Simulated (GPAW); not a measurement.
## W chain with two B atoms in line: current against bias, fitted and tested on a withheld row

System: W chain with two B atoms in line, 14 W and 2 B in the cell. Cell as run: a = 9.000, b = 9.000, c = 34.542 Å, angles 90.0, 90.0, 90.0°, 16 atoms. From the study “A W chain with two B atoms in line: transmission at several levels”.

Method: GPAW LCAO, PAW setups; Landauer transmission from Green's functions with principal layers (ASE), zero bias; GPAW LCAO, PAW setups; Landauer transmission from Green's functions with principal layers (ASE), zero bias (GPAW 26.7.0). Settings shared by all rows: DZP basis, PBE, grid spacing 0.2 Å, smearing width 0.1 eV, energies (-2, 2, 0.05) eV, broadening 0.0001 eV, 1×1×3 SCF mesh, 10 k-points along the leads, period 11.25 Å, temperature 200 K. The geometry was built from estimated bond lengths and not relaxed, so the numbers describe this model structure. The run had no spin polarisation, so a magnetic state, which chains and small molecules with open shells often have, wasn't tested. Spin-orbit coupling is left out, which matters for the heavy atoms here. The currents use the zero-bias T(E) throughout, which holds only while the bias is small against the distance to the nearest feature.

Current through one cell, from the zero-bias transmission. not self-consistent under bias; the bias window is split evenly.

Computed values, one withheld:

| bias (V) | current (μA) |
| --- | --- |
| 0.1 | 17.4 |
| 0.2 | 34.8 |
| 0.5 | 86.9 |
| 1 | ? |
| 1.5 | 255.2 |
| 2 | 332.2 |

Q: Fit the rows given and predict the current at bias = 1 V.

**Law.** With a transmission fixed at zero bias and a window split evenly, the current is odd in the bias: the first term is the conductance and the next ones follow the change of the transmission across the window. In symbols, I = c1 V + c3 V³ + c5 V⁵, with current in μA.

**Fit.** Least squares on 5 rows gives c1 = 174.157, c3 = -1.4975 and c5 = -0.12923.

| bias (V) | computed | fit | computed − fit |
| --- | --- | --- | --- |
| 0.1 | 17.4 | 17.41 | -0.01 |
| 0.2 | 34.8 | 34.82 | -0.02 |
| 0.5 | 86.9 | 86.89 | 0.01 |
| 1.5 | 255.2 | 255.20 | 0.00 |
| 2 | 332.2 | 332.20 | 0.00 |

In this fit the linear term is a conductance of 2.25 G₀ (G₀ = 77.48 μS).

**Prediction.** At bias = 1 V the law predicts 172.53 μA. The computed value is 172.6 μA, within one unit of its last digit of the prediction. The row lies between fitted rows, so this is an interpolation. The miss is of the size of the rounding of the printed values.

Measured cost: 5.1 min on 1 thread of Arm Neoverse N1, shared host (GPAW, transmission, PBE, LCAO, BW7, 16 atoms, k-mesh 1×1×3, basis dzp, transverse mesh 1×1).

[Hosts, paths, dates, database ids (printed as entryN), source tags and the programs' standing remarks are cut or masked in the printed files.]
